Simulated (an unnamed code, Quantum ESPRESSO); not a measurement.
# Complex bands of ZrO2, fluorite type, lattice constant set to 5.143 Å, part 3 of 3

How good a tunnel barrier is ZrO2, fluorite type, lattice constant set to 5.143 Å?

Quantum ESPRESSO 7.5; plane-wave DFT, LDA, GBRV ultrasoft pseudopotentials; cross-check by the unnamed code with PAW datasets.

So far. Step 2 (Ground state): The run needed 16 iterations to bring the estimated error under 1e-09 Ry.

## 4. Complex bands with pwcond.x, with nz1 = 1

Level of this step: complex band structure by pwcond; plane-wave DFT, LDA, GBRV ultrasoft pseudopotentials (Quantum ESPRESSO).

A sensitivity test on the input.

Input file cbs.w.in:

```
&inputcond
  outdir = './out'
  prefixl = 'scf'
  band_file = 'cbs.w'
  ikind = 0
  ewind = 4.0
  epsproj = 1e-05
  nz1 = 1
  energy0 = 7.44
  denergy = -0.24
/
4
  0.00000000 0.00000000 1.00000000
  0.50000000 0.00000000 1.00000000
  0.50000000 0.50000000 1.00000000
  0.25000000 0.00000000 1.00000000
40
```

Started as:

```
OMP_NUM_THREADS=1 mpirun -n 2 pwcond.x -in cbs.w.in > cbs.w.out
```

Numbers of over 12 decimals in the logs are rounded to 6 here.

The program printed:

```text
[banner, memory and clock lines left out]
Program PWCOND v.7.5 starts
[citation notice left out]

[...]
./out/scf.save/

[...]
negative rho (up, down):  1.324E-01 0.000E+00
     Reading collected, re-writing distributed wavefunctions

===== INPUT FILE containing the left lead =====

     GEOMETRY:

     lattice parameter (alat)  =       6.8723  a.u.
     the volume                =     459.0037 (a.u.)^3
     the cross section         =      47.2281 (a.u.)^2
     l of the unit cell        =       1.4142 (alat)
     number of atoms/cell      =            6
     number of atomic types    =            2

     crystal axes: (cart. coord. in units of alat)
               a(1) = (  1.0000  0.0000  0.0000 )
               a(2) = (  0.0000  1.0000  0.0000 )
               a(3) = (  0.0000  0.0000  1.4142 )

   Cartesian axes

     site n.     atom                  positions (alat units)
          1        Zr     tau(  1)=(  0.0000  0.0000  1.4142  )
          2        O      tau(  2)=(  0.5000  0.0000  0.3536  )
          3        O      tau(  3)=(  0.0000  0.5000  0.3536  )
          4        Zr     tau(  4)=(  0.5000  0.5000  0.7071  )
          5        O      tau(  5)=(  0.5000  0.0000  1.0607  )
          6        O      tau(  6)=(  0.0000  0.5000  1.0607  )

     nr1s                      =           27
     nr2s                      =           27
     nr3s                      =           40
     nr1sx                     =           27
     nr2sx                     =           27
     nr3sx                     =           40
     nr1                       =           32
     nr2                       =           32
     nr3                       =           45
     nr1x                      =           32
     nr2x                      =           32
     nr3x                      =           45

 _______________________________
  Radii of nonlocal spheres:

     type       ibeta     ang. mom.          radius (alat units)
       Zr         1         0                    0.3247
       Zr         2         0                    0.3247
       Zr         3         1                    0.3247
       Zr         4         1                    0.3247
       Zr         5         2                    0.3247
       Zr         6         2                    0.3247
       O          1         0                    0.1823
       O          2         0                    0.1823
       O          3         1                    0.1823
       O          4         1                    0.1823
       O          5         2                    0.1823
----- General information -----

----- Complex band structure calculation -----

     nrx                       =           27
     nry                       =           27
     nz1                       =            1

     energy0               =         7.4E+00
     denergy               =        -2.4E-01
     nenergy               =         40
     ecut2d                =         4.0E+01
     ewind                 =         4.0E+00
     epsproj               =         1.0E-05

     number of k_|| points=    4
                       cryst. coord.
        k(    1) = (   0.0000000   0.0000000), wk =   0.2500000
        k(    2) = (   0.5000000   0.0000000), wk =   0.2500000
        k(    3) = (   0.5000000   0.5000000), wk =   0.2500000
        k(    4) = (   0.2500000   0.0000000), wk =   0.2500000
----- Information about left lead -----

     nocros                   =           18
     noins                    =           70
     norb                     =          106
     norbf                    =          106
     nrz                      =           40

      iorb      type   ibeta   ang. mom.   m       position (alat)
        1        1       1        0        1   taunew(   1)=(  0.0000  0.0000  0.0000)
        2        1       2        0        1   taunew(   2)=(  0.0000  0.0000  0.0000)
[...]
106        1       6        2        5   taunew( 106)=(  0.0000  0.0000  1.4142)
 ngper, shell number =          145          23
 ngper, n2d =          145         124
---  E-Ef =    7.4400000  k =    0.0000000   0.0000000
---  ie =          1  ik =          1
 Nchannels of the left tip =            4
 Right moving states:
   k1(2pi/a)   k2(2pi/a)   E-Ef (eV)
   0.3839923   0.0000000   7.4400000
   0.4218524   0.0000000   7.4400000
   0.4342518   0.0000000   7.4400000
   0.4342518   0.0000000   7.4400000
 Left moving states:
   k1(2pi/a)   k2(2pi/a)   E-Ef (eV)
  -0.3839924   0.0000000   7.4400000
  -0.4218524   0.0000000   7.4400000
  -0.4342518   0.0000000   7.4400000
  -0.4342518   0.0000000   7.4400000

---  E-Ef =    7.2000000  k =    0.0000000   0.0000000
---  ie =          2  ik =          1
 Nchannels of the left tip =            4
 Right moving states:
   k1(2pi/a)   k2(2pi/a)   E-Ef (eV)
   0.3120031   0.0000000   7.2000000
   0.3120031   0.0000000   7.2000000
   0.3398059   0.0000000   7.2000000
   0.3790836   0.0000000   7.2000000
 Left moving states:
   k1(2pi/a)   k2(2pi/a)   E-Ef (eV)
  -0.3120002   0.0000000   7.2000000
  -0.3120002   0.0000000   7.2000000
  -0.3398061   0.0000000   7.2000000
  -0.3790837   0.0000000   7.2000000
[... further energies and points left out ...]
---  E-Ef =   -1.6800000  k =    0.2500000   0.0000000
---  ie =         39  ik =          4
 Nchannels of the left tip =            3
 Right moving states:
   k1(2pi/a)   k2(2pi/a)   E-Ef (eV)
   0.1959932   0.0000000  -1.6800000
  -0.2660374  -0.0000000  -1.6800000
  -0.3423603  -0.0000000  -1.6800000
 Left moving states:
   k1(2pi/a)   k2(2pi/a)   E-Ef (eV)
  -0.1959932   0.0000000  -1.6800000
   0.2660373  -0.0000000  -1.6800000
   0.3423602  -0.0000000  -1.6800000

---  E-Ef =   -1.9200000  k =    0.2500000   0.0000000
---  ie =         40  ik =          4
 Nchannels of the left tip =            3
 Right moving states:
   k1(2pi/a)   k2(2pi/a)   E-Ef (eV)
   0.1172126   0.0000000  -1.9200000
  -0.3163530  -0.0000000  -1.9200000
  -0.3809267   0.0000000  -1.9200000
 Left moving states:
   k1(2pi/a)   k2(2pi/a)   E-Ef (eV)
  -0.1172126   0.0000000  -1.9200000
   0.3163530  -0.0000000  -1.9200000
   0.3809266  -0.0000000  -1.9200000

[...]
```

Hardware: 2 MPI ranks of Intel Xeon Platinum 8259CL at 2.50GHz (Skylake/Cascade Lake), shared host.

The changed values were drawn from a wide range, not chosen for quality; the comparison shows what they did here together.

Beside the run it was changed from:

```csv
quantity,this run,unchanged run,difference
peak of the smallest κ at the zone centre (Å⁻¹),0.259,0.262,-0.0030
"peak of the smallest κ at (1/2, 0) (Å⁻¹)",0.461,0.466,-0.0050
"peak of the smallest κ at (1/2, 1/2) (Å⁻¹)",0.515,0.524,-0.0090
```

The physical values in this table move by up to 1.7 %.

## 5. The same in the unnamed code

As a check, the same structure is run in the unnamed code.

Level of this step: plane-wave DFT, LDA, unnamed-code PAW (unnamed code).

Input file input.yaml:

```yaml
crystal:
  lattice:
    - [3.6366501756, 0.0, 0.0]
    - [0.0, 3.6366501756, 0.0]
    - [0.0, 0.0, 5.143]
  atoms:
    - { symbol: Zr, position: [0.0, 0.0, 0.0] }
    - { symbol: O, position: [0.5, 0.0, 0.25] }
    - { symbol: O, position: [0.0, 0.5, 0.25] }
    - { symbol: Zr, position: [0.5, 0.5, 0.5] }
    - { symbol: O, position: [0.5, 0.0, 0.75] }
    - { symbol: O, position: [0.0, 0.5, 0.75] }
kpoints:
  mp_grid: { grid: [6, 6, 6] }
hamiltonian:
  xc: lda
scf:
  occupations: { method: fixed }
  convergence: { dr2_threshold: 1.0e-09 }
output:
  transmission:
    leads: [[0, 0]]
    kpoints: [[0, 0], [0.5, 0], [0.5, 0.5], [0.25, 0]]
    e_range: [-1.92, 7.44]
    de: 0.24
```

Started as:

```
dft run input.yaml --threads 2 --pin off --max-ram 4096MiB --backend cpu --events-out ev --progress --plain --runs-dir out
```

The program printed:

```text
Engine: dft, x86_64-unknown-linux-gnu
Pseudopotentials: kind: paw
Pseudopotential: Zr, paw, valence charge 12, recommended cutoff 420 eV (normal), Zr.paw
Pseudopotential: O, paw, valence charge 6, recommended cutoff 420 eV (normal), O.paw
Functional definition: SPW92
  exchange = slater_x
  correlation = pw_c
Crystal: 6 atoms, lattice volume = 68.017 Å³
Basis set: ecut = 420 eV, 1297 PW (Γ)
Bands: 30, of which v1, the nominal top of the filled ones, is band 24 counted from 1 (23 counted from 0)
Symmetry: 32 space group operations
Space group: Fm-3m (ITA 225), of the structure as read, at distance tolerance 4.1e-5 Å
k-points: 40 of 216
Non-local potential: Zr, projectors of the file, l = 0: 3, l = 1: 2, l = 2: 2, l = 3: 2
Non-local potential: O, projectors of the file, l = 0: 2, l = 1: 2, l = 2: 1
PAW form: soft (Blöchl's): semilocal exchange-correlation on the pseudo side does not see the compensation charge
PAW frozen core: Zr, regenerated for the run's functional, and the local potential with it (the file was generated under x = pbe(κ = 0.804, μ = 0.219515), c = pbe(β = 0.066725))
PAW frozen core: O, regenerated for the run's functional, and the local potential with it (the file was generated under x = pbe(κ = 0.804, μ = 0.219515), c = pbe(β = 0.066725))
PAW one-centre angular grid: Zr, 590 points (default); XC on 64 Gauss nodes
PAW one-centre angular grid: O, 110 points (default); XC on 64 Gauss nodes
Initial density: superposition of atomic densities (neutral atoms: chi_scale 0, normalization atom), corrected by the library's trained network
Initial wavefunctions: pseudopotential atomic-orbital guess
Functional: x = slater, c = lda
SCF iter   1: F=—  HF=-10386.900557 eV  |F-HF|=—  |Δ(HF+E_count)|=         —  Δρ=1.68e-2  dr2=1.74e-1  ethr=1.77e-3  ⟨swp⟩=3.9  Hψ=4398  notcnv=0  defer=102
preconditioner: auto → Resta (q_TF=auto, 2.574 Å⁻¹)  ε∞=4.4  [insulator: Δε(μ)=2.934 eV  Ē_g=16.182 eV  n_scr=20 (ndim 8)  ℏωp=29.9 eV  f_vac=0.027  ε∞_Penn≈4.4]
SCF iter   2: F=—  HF=-10386.861272 eV  |F-HF|=—  |Δ(HF+E_count)|=   3.93e-2  Δρ=5.52e-3  dr2=1.04e-2  ethr=3.62e-4  ⟨swp⟩=2.0  Hψ=2055  notcnv=0  defer=149
SCF iter   3: F=—  HF=-10386.858830 eV  |F-HF|=—  |Δ(HF+E_count)|=   2.44e-3  Δρ=2.42e-3  dr2=2.51e-3  ethr=2.16e-5  ⟨swp⟩=2.0  Hψ=1753  notcnv=0  defer=158
SCF iter   4: F=—  HF=-10386.858107 eV  |F-HF|=—  |Δ(HF+E_count)|=   7.22e-4  Δρ=3.34e-4  dr2=9.25e-5  ethr=5.23e-6  ⟨swp⟩=2.8  Hψ=1928  notcnv=0  defer=158
SCF iter   5: F=—  HF=-10386.858094 eV  |F-HF|=—  |Δ(HF+E_count)|=   1.30e-5  Δρ=5.04e-5  dr2=2.07e-6  ethr=1.93e-7  ⟨swp⟩=2.2  Hψ=1814  notcnv=0  defer=80
SCF iter   6: F=—  HF=-10386.858095 eV  |F-HF|=—  |Δ(HF+E_count)|=   9.91e-7  Δρ=5.85e-6  dr2=1.60e-8  ethr=4.31e-9  ⟨swp⟩=2.2  Hψ=1678  notcnv=0  defer=80
SCF iter   7: F=-10386.858095 eV  HF=-10386.858095 eV  |F-HF|=2.33e-10  |Δ(HF+E_count)|=   2.06e-8  Δρ=8.61e-7  dr2=2.35e-10  ethr=2.08e-12  ⟨swp⟩=8.6  Hψ=4328  notcnv=0
SCF 1 converged in 7 iterations: F = -10386.858095 eV  dr2 = 2.35e-10
  greatest PAW one-centre occupation: 0.997 electrons in one spin orbital (limit 2), on the Zr atom at site 3 (counted from 0), in its partial waves of l = 0
transmission: 10 of 40 steps passed
transmission: 20 of 40 steps passed
transmission: 30 of 40 steps passed
transmission: 40 of 40 steps passed
SCF converged after 7 iterations
Free energy (F): -10386.858095 eV
Harris-Foulkes:  -10386.858095 eV  (|F-HF|=2.33e-10)
Internal energy: -10386.858095 eV  (E = F + TS)
E sigma→0 (E₀):  -10386.858095 eV
Fermi energy:    11.285088 eV
--- Per-component energies (eV) ---
  E_band       = -158.830731
  E_kinetic    = 1363.902232
  E_local      = -2333.812821  (includes V_loc(G=0)·N_el)
  E_nonlocal   = 358.027816
  E_hartree    = 760.470965
  E_xc         = -613.994067
  E_vxc        = -758.070302  (∫ρ·V_xc dr)
  E_paw        = -6283.485679  (= ΣΔE_a)
  E_vpaw       = -309.830145  (= ΣTr[D̂ρ^β])
  E_aug_tail   = 0.010186  (compensation charges beyond the density's cutoff)
  E_ewald      = -3639.105214
  E_core_change = 1.128488  (= ΣΔE_core)
  E_smearing   = -0.000000  (= −TS)
  E_closure    = 0.000000  (closes the sum)
  Σ components = -10386.858095   (vs F -10386.858095, Δ=0.00e0)
--- Band table (eV; the first three rows and the last of 40) ---
  k-point 0: bands = [... 20 lower, 10.7529, 10.7529, 10.7529, 11.2851, 14.4477, 14.4477, 14.8353, 15.7790, ... 2 higher]
  k-point 1: bands = [... 20 lower, 10.1579, 10.7656, 10.7714, 10.7714, 14.5224, 14.7026, 14.9259, 15.6707, ... 2 higher]
  k-point 2: bands = [... 20 lower, 10.4461, 10.4461, 10.7871, 10.7871, 14.7349, 15.0795, 15.1250, 15.3926, ... 2 higher]
  k-point 39: bands = [... 20 lower, 9.9362, 9.9362, 11.0891, 11.0891, 15.4889, 15.4889, 15.6209, 15.6209, ... 2 higher]
--- Transmission ---
  basis      : 113 plane waves across, 10 finite elements along
  points     : 4, as listed
  energies   : 40 from -1.920000 to 7.440000 eV about the Fermi level, 0.240000 eV apart; the leads are filled to 1.581321 eV, and channels, transmission and decay are at 1.680000 eV
  crystal 0  : O4Zr2, at the sites [0, 0], period 5.1430 Å: whole cells are its period
    offset         : up to 0.0000 Å between an atom of the period and one for which it stands
    channels       : 0.000000e0 a spin
    conductance    : none, the energies end too early or step too widely for 300 K: set another output.transmission.e_range or a lower de, or, where they end at an eighth of basis.ecutwfc, a higher one
    slowest decay  : 0.2615 /Å at (0.0000, 0.0000)
```

Wall time 33 s (2 threads); peak memory 0.48 GiB; 43 s of CPU time.

Read from the output:

```
free energy                                      : -10386.8581 eV
gap by band count                                : 3.163 eV
symmetry operations                              : 32
slowest decay at the grid energy nearest mid-gap : 0.2615 Å⁻¹
peak of the smallest κ at the zone centre        : 0.2615 Å⁻¹
peak of the smallest κ at (1/2, 0)               : 0.4660 Å⁻¹
peak of the smallest κ at (1/2, 1/2)             : 0.5245 Å⁻¹
peak of the smallest κ at (1/4, 0)               : 0.3214 Å⁻¹
valence top, on the run's zero                   : 11.29 eV
```

K across = (0, 0) in the cell's reciprocal vectors; values within 0.0025 1/Å of each other count once, columns are sorted by size at each energy, a dash where no further value was kept. The Im kz of the slowest decaying states by energy, zero at the highest filled level of the SCF mesh:

```csv
energy (eV),decay 1 (Å⁻¹),decay 2 (Å⁻¹),decay 3 (Å⁻¹)
-1.92,0.204,0.825,1.02
-1.44,0.731,0.985,1.13
-0.96,0.584,0.951,1.08
-0.48,0.0569,0.130,0.915
-0.24,0.129,0.377,0.895
0.00,0.0170,0.169,0.465
0.24,0.130,0.198,0.522
0.72,0.213,0.235,0.596
1.20,0.256,0.261,0.643
1.68,0.262,0.291,0.673
2.16,0.251,0.310,0.622
2.64,0.212,0.320,0.516
2.88,0.170,0.321,0.385
3.36,0.271,0.316,0.563
3.84,0.302,0.487,0.705
4.32,0.276,0.290,0.420
4.80,0.233,0.318,0.360
5.28,0.155,0.294,0.439
5.76,0.203,0.464,0.562
6.00,0.126,0.471,0.585
6.48,0.478,0.515,0.643
6.96,0.311,0.393,0.48
7.44,0.480,0.647,0.701
```

K across = (0, 0) in the cell's reciprocal vectors. Table of Re kz of states that move upwards by energy, zero at the highest filled level of the SCF mesh:

```csv
energy (eV),channel 1 (Å⁻¹),channel 2 (Å⁻¹),channel 3 (Å⁻¹),channel 4 (Å⁻¹)
-1.92,-0.446,-0.337,-,-
-1.44,-0.369,-0.259,0.0735,0.0735
-0.96,-0.288,-0.169,0.342,0.342
-0.48,-0.195,-,-,-
0.00,-,-,-,-
0.48,-,-,-,-
0.96,-,-,-,-
1.44,-,-,-,-
1.92,-,-,-,-
2.40,-,-,-,-
2.88,-,-,-,-
3.12,-,-,-,-
3.60,0.149,0.295,0.511,-
4.08,-0.424,-,-,-
4.56,-,-,-,-
5.04,-,-,-,-
5.52,-,-,-,-
6.00,0.198,-,-,-
6.48,0.206,0.311,-,-
6.96,0.339,0.413,-,-
7.44,0.453,0.519,0.528,0.528
```

K across = (1/2, 0) in the cell's reciprocal vectors; values within 0.0025 1/Å of each other count once, columns are sorted by size at each energy, a dash where no further value was kept. The Im kz of the slowest decaying states by energy, zero at the highest filled level of the SCF mesh:

```csv
energy (eV),decay 1 (Å⁻¹),decay 2 (Å⁻¹),decay 3 (Å⁻¹)
-1.92,0.112,0.133,1.17
-1.68,0.0620,0.292,1.15
-1.20,0.267,0.450,1.11
-0.96,0.321,0.501,1.09
-0.72,0.360,0.541,1.07
-0.24,0.253,0.414,0.599
0.00,0.315,0.432,0.619
0.24,0.362,0.446,0.634
0.72,0.431,0.462,0.652
0.96,0.457,0.466,0.655
1.20,0.466,0.479,0.655
1.68,0.458,0.513,0.646
1.92,0.448,0.523,0.639
2.16,0.436,0.526,0.633
2.64,0.397,0.501,0.631
2.88,0.368,0.467,0.638
3.36,0.276,0.326,0.614
3.60,0.192,0.542,0.671
3.84,0.332,0.685,1.49
4.32,0.430,0.715,1.45
4.56,0.156,0.428,0.731
4.80,0.262,0.414,0.746
5.28,0.353,0.369,0.775
5.52,0.299,0.402,0.788
5.76,0.196,0.426,0.799
6.24,0.331,0.457,0.817
6.48,0.0314,0.353,0.464
6.72,0.363,0.465,0.828
7.20,0.364,0.440,0.834
7.44,0.358,0.405,0.833
```

K across = (1/2, 1/2) in the cell's reciprocal vectors; values within 0.0025 1/Å of each other count once, columns are sorted by size at each energy, a dash where no further value was kept. Im kz of the slowest decaying states against energy, zero at the highest filled level of the SCF mesh:

```csv
energy (eV),decay 1 (Å⁻¹),decay 2 (Å⁻¹),decay 3 (Å⁻¹)
-1.92,0.395,0.629,-
-1.68,0.422,0.460,1.48
-1.44,0.111,0.445,1.46
-1.20,0.292,0.320,0.464
-0.96,0.388,0.406,0.480
-0.72,0.410,0.459,0.493
-0.48,0.356,0.504,0.515
-0.24,0.167,0.512,0.562
0.00,0.0578,0.519,0.603
0.24,0.397,0.523,0.638
0.72,0.524,0.589,0.698
0.96,0.522,0.644,0.724
1.20,0.517,0.685,0.747
1.44,0.510,0.718,0.769
1.68,0.500,0.744,0.789
1.92,0.486,0.766,0.807
2.16,0.468,0.782,0.824
2.40,0.445,0.796,0.840
2.64,0.414,0.806,0.855
2.88,0.373,0.813,0.868
3.12,0.315,0.818,0.866
3.36,0.222,0.818,0.891
3.60,0.763,0.820,0.901
3.84,0.700,0.818,0.910
4.08,0.622,0.813,0.917
4.32,0.0397,0.502,-
4.56,0.298,0.797,0.868
4.80,0.443,0.786,0.820
5.28,0.553,0.688,0.753
5.52,0.266,0.584,0.730
5.76,0.608,0.702,0.924
6.00,0.627,0.668,0.936
6.24,0.622,0.642,0.934
6.48,0.560,0.654,0.931
6.72,0.463,0.663,0.928
6.96,0.242,0.670,0.923
7.20,0.180,0.229,0.675
7.44,0.260,0.464,0.678
```

K across = (1/4, 0) in the cell's reciprocal vectors; values within 0.0025 1/Å of each other count once, columns are sorted by size at each energy, a dash where no further value was kept. Table of Im kz of the slowest decaying states by energy, zero at the highest filled level of the SCF mesh:

```csv
energy (eV),decay 1 (Å⁻¹),decay 2 (Å⁻¹),decay 3 (Å⁻¹)
-1.92,0.380,0.394,0.680
-1.68,0.124,0.287,0.656
-1.20,0.678,1.36,-
-0.96,0.211,0.429,0.725
-0.72,0.308,0.516,0.752
-0.24,0.0910,0.137,0.410
0.00,0.171,0.189,0.442
0.24,0.220,0.225,0.466
0.72,0.274,0.283,0.498
0.96,0.291,0.305,0.508
1.20,0.304,0.323,0.515
1.68,0.319,0.347,0.517
1.92,0.321,0.355,0.513
2.16,0.320,0.359,0.506
2.64,0.300,0.357,0.478
2.88,0.278,0.349,0.455
3.36,0.168,0.306,0.373
3.60,0.244,0.286,0.569
3.84,0.530,0.677,0.705
4.32,0.288,0.530,0.613
4.56,0.115,0.346,0.559
4.80,0.241,0.372,0.484
5.28,0.345,0.379,0.382
5.52,0.333,0.364,0.372
5.76,0.248,0.335,0.354
6.24,0.183,0.304,0.396
6.48,0.374,0.384,0.441
6.72,0.355,0.409,0.424
7.20,0.162,0.188,0.399
7.44,0.202,0.399,0.448
```

## 6. The arithmetic

T falls as exp(−2κd). With κ = 0.261 1/Å, 10 Å of barrier pass exp(−2 × 0.261 × 10) = 0.0054 of that channel, interfaces aside.

## 7. Outcome

* gap on the SCF mesh: 3.17 eV
* smallest κ at mid-gap among the four k points, at the zone centre: 0.261 Å⁻¹
* peak of the smallest κ in the stop band at the zone centre: 0.262 Å⁻¹
* peak of the smallest κ in the stop band at (1/2, 0): 0.466 Å⁻¹
* peak of the smallest κ in the stop band at (1/2, 1/2): 0.524 Å⁻¹
* peak of the smallest κ in the stop band at (1/4, 0): 0.321 Å⁻¹
* energy of the peak at the zone centre, over the highest filled level: 1.68 eV
* peak at the zone centre by the unnamed code: 0.262 Å⁻¹

What this shows: With a gap of 3.17 eV on the mesh, the smallest κ at mid-gap among the four k points, at the zone centre is 0.261 Å⁻¹ (LDA, GBRV ultrasoft). For a barrier with the Fermi level at mid-gap the slowest state found, at the zone centre, loses a factor of ten in probability every 4.4 Å or so. Stop bands away from the zone centre are mostly wider than the gap, so their peaks can lie above the conduction bottom. At the zone centre pwcond's peak is 0.262 and the unnamed code's 0.262 1/Å, 0 % apart. The cell is the a/√2 one, turned by 45°, with two primitive cells, so X along [001] folds onto kz = 0. A semilocal gap is too small, often by a third to a half and by more in narrow-gap crystals, so real barriers decay faster. Spin-orbit coupling is left out; depending on the atoms that carry the levels of interest, it can split and shift them by tens to hundreds of meV.

[Logs are printed without paths, hosts, clocks, repeated set-up lines and the standing remarks that a program may print on its own settings, such as how far it seeks lower states.]

[Hosts, paths, dates, database ids (printed as entryN), source tags and the programs' standing remarks are cut or masked in the printed files.]

[Maps of the electrostatic potential energy from the unnamed code leave out the sawtooth potential of an applied field or a dipole correction, so their vacuum need not be flat; planar profiles and work functions include it.]
